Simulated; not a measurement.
# Eu3MgAl8Si8 (Eu on 75 % of the Mg sites, one arrangement): unfolded bands, part 2 of 3

How much of the parent's band structure survives the second element in Eu3MgAl8Si8 (Eu on 75 % of the Mg sites, one arrangement)? Spin–orbit coupling is left out of the bands unless a step names it.

DFT, PBE+U, plane-wave PAW, default files, scalar-relativistic.

So far: Starting point; Relaxing the atoms.

The structure was built from a prototype and need not be the compound's stable phase.

### Step 3. Effective bands

The supercell folds the bands of 4 small cells together. Projecting each state on the small cell's wave vectors undoes that and gives the initial-state part of what angle-resolved photoemission maps, without matrix elements.

Input file input.yaml:

```yaml
crystal:
  lattice:
    - [-4.1565941409, 0.0, 7.11411575]
    - [-4.1565941409, 0.0, -7.11411575]
    - [4.1565941409, -7.1994322385, 0.0]
  atoms:
    - { symbol: Si, position: [0.5462047626, 0.8054329041, 0.3383502669] }
    - { symbol: Si, position: [0.5328644757, 0.8002420852, 0.8331065609] }
    - { symbol: Si, position: [0.0329173628, 0.2921455043, 0.3383502669] }
    - { symbol: Si, position: [0.0269605193, 0.2996994509, 0.8266599702] }
    - { symbol: Si, position: [0.4671355243, 0.1997579148, 0.1668934391] }
    - { symbol: Si, position: [0.4537952374, 0.1945670959, 0.6616497331] }
    - { symbol: Si, position: [0.9730394807, 0.7003005491, 0.1733400298] }
    - { symbol: Si, position: [0.9670826372, 0.7078544957, 0.6616497331] }
    - { symbol: Al, position: [0.3561218881, 0.9808539038, 0.3341040826] }
    - { symbol: Al, position: [0.3515070126, 0.9816602093, 0.8331672219] }
    - { symbol: Al, position: [0.8532501788, 0.4779821946, 0.3341040826] }
    - { symbol: Al, position: [0.8452539484, 0.4851413959, 0.8303953443] }
    - { symbol: Al, position: [0.6484929874, 0.0183397907, 0.1668327781] }
    - { symbol: Al, position: [0.6438781119, 0.0191460962, 0.6658959174] }
    - { symbol: Al, position: [0.1547460516, 0.5148586041, 0.1696046557] }
    - { symbol: Al, position: [0.1467498212, 0.5220178054, 0.6658959174] }
    - { symbol: Eu, position: [0.5, 0.5, 0.5], spin: 7.0 }
    - { symbol: Eu, position: [0.5, 0.5, 0.0], spin: 7.0 }
    - { symbol: Mg, position: [0.0, 0.0, 0.5] }
    - { symbol: Eu, position: [0.0, 0.0, 0.0], spin: 7.0 }
magnetization:
  spin_polarized: true
kpoints:
  mp_grid: { grid: [6, 6, 6] }
scf:
  occupations: { method: fermi_dirac, width: 0.05 }
  n_extra_bands: 22
hamiltonian:
  xc: pbe
  pseudopotentials: { kind: paw }
  hubbard: [{ species: Eu, l: f, u_eff: 6 }]
output:
  forces: true
  stress: true
  efg: { contact_densities: true }
  dos:
    projected:
      site_lists:
        Si: [0, 1, 2, 3, 4, 5, 6, 7]
        Al: [8, 9, 10, 11, 12, 13, 14, 15]
        Eu: [16, 17, 19]
        Mg: [18]
    de: 0.05
    e_range: [-30, 12]
    method: { smearing: { sigma: 0.1, scheme: gaussian } }
  eigenstates:
    kpoints:
      - [0.0, 0.0, 0.0]
      - [-0.05, -0.05, 0.0]
      - [-0.1, -0.1, 0.0]
      - [-0.15, -0.15, 0.0]
      - [-0.2, -0.2, 0.0]
      - [-0.25, -0.25, 0.0]
      # [... 36 more points ...]
      - [0.13888917, 0.13888917, 0.444445]
      - [0.166667, 0.166667, 0.333334]
    e_range: [-9.0, 4.0]
    unfold: { supercell_matrix: [[-1, 0, 1], [-1, 0, -1], [0, -2, 0]] }
  write_density: true
  write_potential: true
  elf: true
  volumetric_format: npy
```

Launch:

```console
$ dft run input.yaml --threads 4 --pin off --max-ram 12288MiB --backend cpu --events-out ev --progress --plain --runs-dir out
```

Numbers of over 12 decimals in the logs are rounded to 6 here.

Output:

```text
[...]
Eu: output.efg is read without spin–orbit coupling, which moves field gradients at and beside such atoms by some per cent and up to a factor of two; PAW files take it under magnetization.noncollinear and magnetization.spin_orbit
[...]
Crystal: 20 atoms, lattice volume = 425.782 Å³
Basis set: ecut = 420 eV, 8271 PW (Γ), exchange–correlation on 120×120×120 points (8 copies of the dense FFT grid, shifted against one another)
Bands: 95, of which v1, the nominal top of the filled ones, is band 59 counted from 1 (58 counted from 0)
Symmetry: 4 space group operations
[...]
k-points: 68 of 216
[...]
SCF iter   1: F=—  HF=-37610.285145 eV  |F-HF|=—  |Δ(HF+E_count)|=         —  Δρ=3.32e-2 (↑3.32e-2 ↓2.37e-2)  dr2=9.61e0  dr2_m=1.40e0  M=20.850 μB ∫|m|=21.260 μB  β_m=0.30  ethr=3.10e-3  ⟨swp⟩=7.2  Hψ=64201  notcnv=0  defer=833
[...]
SCF iter  10: F=—  HF=-37613.841737 eV  |F-HF|=—  |Δ(HF+E_count)|=   8.89e-6  Δρ=6.90e-5 (↑6.90e-5 ↓8.26e-6)  dr2=2.19e-5  dr2_m=4.72e-6  M=21.023 μB ∫|m|=21.695 μB  β_m=0.93  ethr=1.53e-8  ⟨swp⟩=2.1  Hψ=21889  notcnv=0  defer=6
Bands: 81, of which v1, the nominal top of the filled ones, is band 59 counted from 1 (58 counted from 0)
[...]
SCF iter   1: F=—  HF=-37613.841792 eV  |F-HF|=—  |Δ(HF+E_count)|=         —  Δρ=2.46e-5 (↑2.46e-5 ↓8.51e-6)  dr2=3.84e-6  dr2_m=5.20e-7  M=21.021 μB ∫|m|=21.694 μB  ethr=3.29e-8  ⟨swp⟩=3.9  Hψ=113310  notcnv=0
iteration 1: the SCF starts in the orbital order of the open f shells that the search before it chose, by its bands or by converging an SCF in each of two, with that order's moments; no other order was found more than 0.2 meV higher (one found slightly lower counts as degenerate)
[...]
SCF iter   2: F=—  HF=-37613.841819 eV  |F-HF|=—  |Δ(HF+E_count)|=         —  Δρ=3.36e-5 (↑3.36e-5 ↓8.38e-6)  dr2=1.06e-5  dr2_m=9.94e-7  M=21.021 μB ∫|m|=21.693 μB  β_m=0.30  ethr=3.28e-9  ⟨swp⟩=3.0  Hψ=22630  notcnv=0
[...]
SCF iter   6: F=-37613.841816 eV  HF=-37613.841816 eV  |F-HF|=1.50e-8  |Δ(HF+E_count)|=   3.71e-9  Δρ=7.43e-7 (↑7.43e-7 ↓3.45e-7)  dr2=1.66e-8  dr2_m=4.52e-10  M=21.021 μB ∫|m|=21.694 μB  ethr=3.95e-11  ⟨swp⟩=7.8  Hψ=73190  notcnv=0
SCF 1 converged in 6 iterations: F = -37613.841816 eV  dr2 = 1.66e-8
[...]
NSCF: frozen V_eff on 44 k-points
SCF converged after 16 iterations (10 of them in the search for the orbital order of the open f shells)
Magnetization: 21.0213 μB (69.0106 up, 47.9894 down)
Absolute magnetization: 21.6951 μB (∫|ρ↑−ρ↓|, with the PAW one-centre terms)
[...]
Per-site moments (μB) at R_I (Å): [(-0.017890, 1.030168), (-0.025591, 1.035702), (-0.017890, 1.030168), (-0.014043, 1.030483), (-0.025591, 1.035702), (-0.017890, 1.030168), (-0.014043, 1.030483), (-0.017890, 1.030168), (-0.00603532, 1.030483), (-0.00735833, 1.030168), (-0.00603532, 1.030483), (-0.00370044, 1.050245), (-0.00735833, 1.030168), (-0.00603532, 1.030483), (-0.00370044, 1.050245), (-0.00603532, 1.030483), (6.859682, 1.258452), (6.866583, 1.260510), (-0.00782902, 1.227019), (6.866583, 1.260510)]
Free energy (F): -37613.841816 eV
[...]
Internal energy: -37613.819219 eV  (E = F + TS)
E sigma→0 (E₀):  -37613.830518 eV
Entropy (-TS):   -0.022597 eV (-1.130 meV/atom)
Fermi energy:    7.628723 eV
[...]
--- Forces (eV/Å), atoms counted from 1 ---
  atom   1  Si     0.00194388     0.00272705    -0.00216789
  atom   2  Si     0.00000000    -0.00403435     0.00554056
  atom   3  Si    -0.00194388     0.00272705    -0.00216789
  atom   4  Si     0.00000000    -0.00788226     0.00190390
  atom   5  Si     0.00000000     0.00403435    -0.00554056
  atom   6  Si    -0.00194388    -0.00272705     0.00216789
  atom   7  Si     0.00000000     0.00788226    -0.00190390
  atom   8  Si     0.00194388    -0.00272705     0.00216789
  atom   9  Al    -0.00265432    -0.01029109     0.00825000
  atom  10  Al     0.00000000     0.00954094    -0.00032387
  atom  11  Al     0.00265432    -0.01029109     0.00825000
  atom  12  Al     0.00000000     0.01957029    -0.00071748
  atom  13  Al     0.00000000    -0.00954094     0.00032387
  atom  14  Al     0.00265432     0.01029109    -0.00825000
  atom  15  Al     0.00000000    -0.01957029     0.00071748
  atom  16  Al    -0.00265432     0.01029109    -0.00825000
  atom  17  Eu     0.00000000     0.00000000     0.00000000
  atom  18  Eu     0.00000000     0.00000000     0.00000000
  atom  19  Mg     0.00000000     0.00000000     0.00000000
  atom  20  Eu     0.00000000     0.00000000     0.00000000
  max |Σ_I F_I| component: 3.16e-30 eV/Å
--- Stress (GPa, compression-positive) ---
        0.445753       0.000000       0.000000
        0.000000       0.575449       0.114771
        0.000000       0.114774       0.713383
  P = ⅓ Tr σ = 0.5782 GPa (5.782 kbar)
--- PAW observables at the nuclei: V_zz in 10²¹ V/m², potentials from the cell's mean, atoms counted from 1 ---
  atom   1  Si V_zz =    +1.027305   η = 0.6702   by run symmetry: allowed
            electrostatic potential = -1360.744621 V   contact ρ = 12812.111122 e/Å³   contact ρ_s (e/Å³): all electrons -0.318211, valence -0.315457
  atom   2  Si V_zz =    -0.438862   η = 0.0358   by run symmetry: allowed
[...]
atom   3  Si V_zz =    +1.027305   η = 0.6702   by run symmetry: allowed
[...]
atom   4  Si V_zz =    +1.012769   η = 0.8989   by run symmetry: allowed
[...]
atom   5  Si V_zz =    -0.438862   η = 0.0358   by run symmetry: allowed
[...]
atom   6  Si V_zz =    +1.027305   η = 0.6702   by run symmetry: allowed
[...]
atom   7  Si V_zz =    +1.012769   η = 0.8989   by run symmetry: allowed
[...]
atom   8  Si V_zz =    +1.027305   η = 0.6702   by run symmetry: allowed
[...]
atom   9  Al V_zz =    +0.531773   η = 0.3818   by run symmetry: allowed
[...]
atom  10  Al V_zz =    +0.348018   η = 0.5643   by run symmetry: allowed
[...]
atom  11  Al V_zz =    +0.531773   η = 0.3818   by run symmetry: allowed
[...]
atom  12  Al V_zz =    +0.354353   η = 0.3226   by run symmetry: allowed
[...]
atom  13  Al V_zz =    +0.348018   η = 0.5643   by run symmetry: allowed
[...]
atom  14  Al V_zz =    +0.531773   η = 0.3818   by run symmetry: allowed
[...]
atom  15  Al V_zz =    +0.354353   η = 0.3226   by run symmetry: allowed
[...]
atom  16  Al V_zz =    +0.531773   η = 0.3818   by run symmetry: allowed
[...]
atom  17  Eu V_zz =    -1.365031   η = 0.2112   by run symmetry: allowed
[...]
atom  18  Eu V_zz =    +2.412171   η = 0.5065   by run symmetry: allowed
[...]
atom  19  Mg V_zz =    +0.279442   η = 0.0567   by run symmetry: allowed
[...]
atom  20  Eu V_zz =    +2.412171   η = 0.5065   by run symmetry: allowed
[...]
--- Band table (eV; the first three rows and the last of 136) ---
  k-point 0 ↑: bands = [... 55 lower, 5.8238, 5.8331, 5.8752, 5.9891, 6.2369, 6.2927, 6.4451, 6.7541, ... 18 higher]
  k-point 1 ↑: bands = [... 55 lower, 5.8233, 5.8428, 5.8477, 5.9844, 6.0150, 6.2158, 6.4507, 6.4573, ... 18 higher]
  k-point 2 ↑: bands = [... 55 lower, 5.8171, 5.8543, 5.8814, 5.9748, 6.0269, 6.0458, 6.1573, 6.4275, ... 18 higher]
  k-point 67 ↓: bands = [... 55 lower, 10.1258, 10.1490, 10.2380, 10.4868, 10.5107, 10.6393, 10.7717, 10.9514, ... 18 higher]
Occupation matrices written to <dir>
```

Run time: 2.6 min. Hardware: 4 threads of AMD EPYC 9R45, shared host; peak memory 4.7 GiB; 9.2 min of CPU time.

This step gave:

| Quantity | Value |
| --- | --- |
| pressure | 0.5782 GPa |
| zero of energy | Fermi level |
| share of occupied states in no projected shell | 0.0056 of the occupied states in the window |
| DOS at the Fermi level | 2.704 states/eV/cell |

A(k,E), total, spin up over k along the path and E. Zero: Fermi level.

Ten even steps from '0' (0.0 eV⁻¹) to '9' (7.2 eV⁻¹), each cell a mean:
```
221000001000122322232112111111
321000001000011231001111212222
211100000000000122111112222100
441110000000000244210001221000
123212110000002212332111110000
111221100000022111343112233110
322233321111222234424322212222
887889999999987787777998777788
666655556776546665666676666655
011212332222122100122123333221
001111111000121100011210001111
001011001000211000011221000111
000111000111221000000011000011
001110111222111000000001100000
111010000232100111000001111123
000001111101000000000000122211
000000000000000000000000000000
000000000000000000000000000000
000000000000000000000000000000
000011111111110000000000111111
111100011221001110000001000013
000000111001000001100110011110
```
Columns: k along the path (Å⁻¹) from 0 to 4.20 (not evenly spaced); rows upwards: E (eV) from -8.7 to 1.88.

A(k,E), total, spin dn over k along the path and E. Zero: Fermi level.

Ten even steps from '_' (0.03 eV⁻¹) to '@' (3.62 eV⁻¹), each cell a mean:
```
++==::..........::........--****==------::..::==----==++==++
--==--..______..::......__....--==::....--------==--==++--::
==::::::______....____________..--==----::..--==++****::____
@@**::::--....::____________..==@@%%==::..____..::--..______
--++**--..----..__________..==++==++####==--..........______
..::::++==::..__________..------..::--++==::--==++++==::..__
**----..======--........----::--++##%%##**==::------==----::
----++--::--::--====--====::------::::..--##**::......----**
__--..======**====##%%++::::==::____..::::--++++====--==--..
__..::::::--==++--::::--::==::..______::::::..--==++==::--::
____....--::..::::______----....______::--==::______..--..::
____....::..____::..__..==::::______......--==::______..--::
______------::....--::--====::______..______::::..______..--
....::--::..::----======::--::::......________::::..__......
::::..__::..____..==**==--..__::::..__________::::------++**
..________--------::......______..______________--======::..
____________....____________________________________________
____________________________________________________________
____________________________________________________________
____..::--------------------..________________..----------::
------::......::::==++::__..::----::________..::..__....--++
..________..------..__::..______..::::....--::__..------::__
```
Columns: k along the path (Å⁻¹) from 0 to 4.20 (not evenly spaced); rows upwards: E (eV) from -8.7 to 1.88.

Peaks of A(k,E) at the labelled points: for each region the eleven nearest the zero at most, each over 6 % of that point's highest, and the highest may be left out; weight and spread sum the levels within three half widths or 0.3 eV, so near peaks share levels. Peaks of the spectral function, the first 40 of 44 rows:

```tsv
point	weight on	E (eV)	A (1/eV)	weight near the peak	rms spread of levels (eV)
Γ	total	-5.06	2.657	1.931	0.195
Γ	total	-1.92	9.683	5.364	0.098
Γ	total	-1.34	8.528	4.012	0.085
Γ	total	0.26	7.517	5.889	0.176
Γ	total	0.92	4.177	2.255	0.162
Γ	total	1.42	3.73	3.058	0.255
Γ	total	1.82	4.685	4.07	0.265
M	total	-5.78	4.21	1.998	0.033
M	total	-4.52	3.101	1.944	0.111
M	total	-2.5	6.118	4.912	0.222
M	total	-2.34	6.1	5.656	0.262
M	total	-1.86	10.46	6.444	0.138
M	total	-1.24	4.518	2.789	0.207
M	total	-0.3	3.472	2.058	0.124
M	total	1.46	1.41	0.733	0.122
K	total	-7.88	8.192	3.982	0.046
K	total	-5.1	8.503	3.93	0.02
K	total	-4.5	3.92	2.057	0.134
K	total	-1.88	11.8	10.13	0.188
K	total	0.92	1.679	1.026	0.192
K	total	1.58	1.431	0.896	0.188
A	total	-3.48	3.075	1.841	0.097
A	total	-3.38	3.129	1.863	0.109
A	total	-2.74	2.808	1.564	0.196
A	total	-1.92	8.884	6.252	0.163
A	total	-1.04	6.617	4.125	0.123
A	total	-0.86	6.798	5.946	0.26
A	total	-0.38	8.249	3.938	0.077
A	total	0.56	4.481	2.027	0.07
L	total	-8.6	4.325	2.008	0.032
L	total	-7.52	4.216	1.98	0.031
L	total	-5.62	4.816	3.157	0.173
L	total	-5.14	3.154	2.479	0.205
L	total	-2.54	6.65	4.404	0.157
L	total	-1.88	8.835	5.496	0.132
L	total	-0.88	5.873	3.842	0.133
L	total	0.62	5.642	4.555	0.237
L	total	1.56	3.556	1.944	0.13
H	total	-7.9	8.252	4.004	0.048
H	total	-5.16	7.945	3.848	0.034
```

The DOS has structure finer than the step of the table below, so its rows give means over 1 eV, whole bins alone (the curve runs from -21.0 to 1.68 eV). Peaks (eV: height): total -19.1: 36.1, -16.8: 31.0, -7.6: 16.5, -1.8: 66.4; Si 3p -5.4: 3.92, -4.5: 3.62, -2.5: 6.77, -1.0: 7.55; Eu 4f -1.8: 56.7; Al 3p -8.6: 2.40, -7.6: 5.30, -2.5: 4.69, 1.4: 2.88; Si 3s -8.6: 3.63, -7.6: 8.97, -4.1: 1.28.

* holds the states left over by the projection beside any projected weight of its own, shared among the starred shells. Table of DOS by E, zero at the Fermi level; means over each step; 7 of 12 lines; values in states/eV/cell:

```tsv
E (eV)	total	Si 3p	Eu 4f	Al 3p	Si 3s	Al 3s	Eu 5d
-20	0.00350	6.2e-5	0	3.7e-5	1.9e-5	4.7e-6	6.5e-6
-19	9.00	0.120	4.1e-4	0.0598	0.0252	0.00663	0.0166
-18	0	0	0	0	0	0	0
-17	8.98	0.168	3.3e-4	0.0867	0.0437	0.0114	0.0225
-16	0.0182	1.7e-4	0	3.6e-5	9.2e-6	0	2.6e-5
-15	0	0	0	0	0	0	0
-14	0	0	0	0	0	0	0
-13	0	0	0	0	0	0	0
-12	0	0	0	0	0	0	0
-11	0.0186	9.8e-4	0	8.8e-4	0.00650	0.00632	1.6e-4
-10	2.53	0.222	9.6e-4	0.389	0.867	0.753	0.0832
-9	4.58	0.394	0.00390	1.13	1.70	0.930	0.254
-8	7.75	0.232	0.0131	2.33	3.93	0.489	0.436
-7	1.12	0.0130	0.00262	0.371	0.637	0.0128	0.0586
-6	1.94	0.819	0.00363	0.212	0.0679	0.633	0.142
-5	7.15	2.99	0.0360	0.847	0.606	1.87	0.483
-4	7.24	2.94	0.0958	1.53	0.961	0.902	0.451
-3	9.06	4.13	0.342	2.99	0.306	0.377	0.542
-2	30.5	5.88	19.3	3.16	0.295	0.281	1.13
-1	10.9	6.27	1.04	1.72	0.205	0.139	1.19
0	3.68	1.75	0.0761	0.563	0.139	0.286	0.653
1	7.79	1.03	0.0462	1.75	0.470	1.41	1.93
```

Sums over each group's atoms; a table of it gives point samples, which can step over narrow peaks. The DOS of the group by E, zero at the Fermi level; 7 of 9 lines; values in states/eV:

```tsv
E (eV)	Si: Si 3p	Eu: Eu 4f	Al: Al 3p	Si: Si 3s	Al: Al 3s	Eu: Eu 5d	Eu: Eu 6s
-20	0	0	0	0	0	0	0
-19	0.153	7.6e-4	0.0648	0.0256	0.00651	0.0241	0.00827
-18	0	0	0	0	0	0	0
-17	0.331	4.9e-4	0.200	0.109	0.0295	0.0392	0.0142
-16	0	0	0	0	0	0	0
-15	0	0	0	0	0	0	0
-14	0	0	0	0	0	0	0
-13	0	0	0	0	0	0	0
-12	0	0	0	0	0	0	0
-11	0	0	0	0	0	0	0
-10	0.273	0.00109	0.450	1.06	0.954	0.0904	0.189
-9	0.372	0.00302	0.956	1.42	0.858	0.238	0.0667
-8	0.162	0.00726	1.47	2.55	0.417	0.245	0.163
-7	1.2e-5	0	4.9e-4	8.4e-4	7.5e-6	6.4e-5	6.0e-6
-6	0.0342	7.3e-5	0.00906	0.00353	0.0247	0.00932	0.00102
-5	2.47	0.0260	0.671	0.539	1.51	0.440	0.118
-4	3.01	0.0914	1.61	1.09	0.798	0.493	0.195
-3	4.06	0.228	2.89	0.284	0.447	0.480	0.159
-2	6.23	34.5	2.99	0.238	0.284	1.16	0.130
-1	7.27	0.847	1.89	0.232	0.141	1.31	0.128
0	1.32	0.0496	0.395	0.111	0.247	0.478	0.0130
1	0.904	0.0394	1.55	0.458	1.52	1.59	0.0987
```

Simulated valence spectra by photon energy, shown to 13 eV, since a deeper line would dwarf them at some energies; the 100 % can be that line's tail at the edge; this run's widths, added to any smearing of the DOS itself: Gaussian 0.1 eV, Lorentzian 0.2 eV plus 0.03 an eV of depth. The intensity by binding energy, zero at the Fermi level; values in % of the maximum within 13 eV:

```tsv
binding energy (eV)	21.2 eV	60 eV	1486.7 eV	5950 eV
-1	1.00	0.532	0.439	0.981
0	8.48	2.57	1.62	4.31
1	36.7	13.5	8.56	16.8
2	84.8	80.2	78.8	80.9
3	19.4	8.83	4.95	13.2
4	17.2	6.36	3.59	18.3
5	16.5	5.34	3.05	17.8
6	4.81	1.62	1.02	6.03
7	3.69	1.50	1.19	8.35
8	13.1	5.27	4.19	30.9
9	9.46	3.61	2.81	20.7
10	5.22	2.22	1.83	14.4
11	0.839	0.421	0.432	4.16
12	-	0.244	0.330	3.88
```

Maxima picked by a test of local sharpness, so broad peaks and shoulders can be missing; peaks within 0.45 eV of a curve's cut are left out. Valence peaks, by row:

```tsv
photon energy (eV)	binding energy (eV)	height (% of the maximum within 13 eV)	main shell	its share (%)
21.2	7.65	18.27	Eu 5d	51.65
21.2	5.4	16.44	Eu 5d	50.2
21.2	4.55	18.53	Eu 5d	51.56
21.2	1.85	100	Eu 4f	70.23
60	19.15	9.939	Eu 5p	98.28
60	16.85	10.59	Eu 5p	97.53
60	7.65	7.115	Si 3s	67.14
60	1.85	100	Eu 4f	92.51
1487	19.15	23.34	Eu 5p	99.67
1487	16.85	24.72	Eu 5p	99.52
1487	7.65	5.678	Si 3s	80.77
1487	1.85	100	Eu 4f	97.52
5950	19.15	353.7	Eu 5p	99.89
5950	16.85	374.3	Eu 5p	99.82
5950	7.65	41.55	Si 3s	84.98
5950	4.55	20.98	Si 3s	39.11
5950	1.85	100	Eu 4f	88
```

The intensity has structure finer than the step of the table below, so its rows give means over 1 eV, whole bins alone (the curve runs from -21.0 to 1.38 eV). Peaks (eV: height): Si K-beta -1.2: 99.9; Si K-beta, E along x -2.3: 92.5; Si K-beta, E along y -2.3: 91.5; Si K-beta, E along z -1.1: 122; Si L2,3 -7.6: 99.6, -4.1: 22.9.

Shapes are the site's partial DOS without matrix elements, which overweights lines from ligand s bands. The intensity by emission energy less the core level's binding energy, zero at the Fermi level; means over each step; 7 of 11 lines; values in % of the unpolarised maximum:

```tsv
emission energy less the core level's binding energy (eV)	Si K-beta	Si K-beta, E along x	Si K-beta, E along y	Si K-beta, E along z	Si L2,3	Al K-beta	Al K-beta, E along x
-20	0.622	0.581	0.591	0.695	0.162	0.600	0.497
-19	1.22	1.15	1.17	1.34	0.414	1.15	0.922
-18	0.814	0.766	0.780	0.895	0.204	0.790	0.663
-17	1.70	1.60	1.63	1.87	0.727	1.66	1.35
-16	0.882	0.858	0.873	0.917	0.270	0.906	0.795
-15	0.474	0.462	0.466	0.492	0.194	0.622	0.602
-14	0.463	0.452	0.453	0.484	0.249	0.717	0.720
-13	0.551	0.532	0.532	0.588	0.375	0.977	1.00
-12	0.753	0.704	0.703	0.851	0.682	1.56	1.62
-11	1.42	1.17	1.17	1.92	2.50	3.54	3.80
-10	4.04	3.08	3.07	5.98	17.6	13.1	15.1
-9	6.26	5.62	5.62	7.54	35.0	30.1	32.8
-8	5.53	5.57	5.55	5.45	70.2	48.8	44.4
-7	5.10	5.63	5.59	4.08	22.9	23.2	22.5
-6	18.9	23.3	23.0	10.4	3.58	13.0	13.3
-5	44.5	50.3	50.3	33.0	13.2	26.6	26.4
-4	50.6	49.9	49.9	52.0	19.6	45.0	46.5
-3	69.9	71.0	70.6	68.1	7.55	79.0	75.6
-2	93.7	91.0	90.7	99.5	6.54	84.1	82.7
-1	91.1	81.9	82.4	109	4.64	49.5	51.3
0	32.5	30.6	30.5	35.2	1.39	14.1	15.1
```

Sums over each group's atoms; left-over states aren't shared out by site. Site centres, by row:

```tsv
group	element	shell	occupied states	centre of occupied part (eV)	centre up to the window's top (eV)
Si	Si	3s	9.703	-7.176	-6.625
Si	Si	3p	25.54	-2.928	-2.672
Al	Al	3s	6.492	-5.98	-4.347
Al	Al	3p	15.1	-4.38	-3.571
Eu	Eu	6s	1.161	-5.538	-4.714
Eu	Eu	5p	17.41	-18	-18
Eu	Eu	5d	5.085	-3.5	-1.84
Eu	Eu	4f	20.92	-1.88	-1.87
Mg	Mg	3s	0.53	-4.227	-1.604
```

(Part 2 of 3 ends here.)

[Logs are printed without paths, hosts, clocks, repeated set-up lines and the standing remarks that a program may print on its own settings, such as how far it seeks lower states.]

[Hosts, paths, dates, database ids (printed as entryN), source tags and the programs' standing remarks are cut or masked in the printed files.]

[Maps of the electrostatic potential energy from the program leave out the sawtooth potential of an applied field or a dipole correction, so their vacuum need not be flat; work functions include it.]
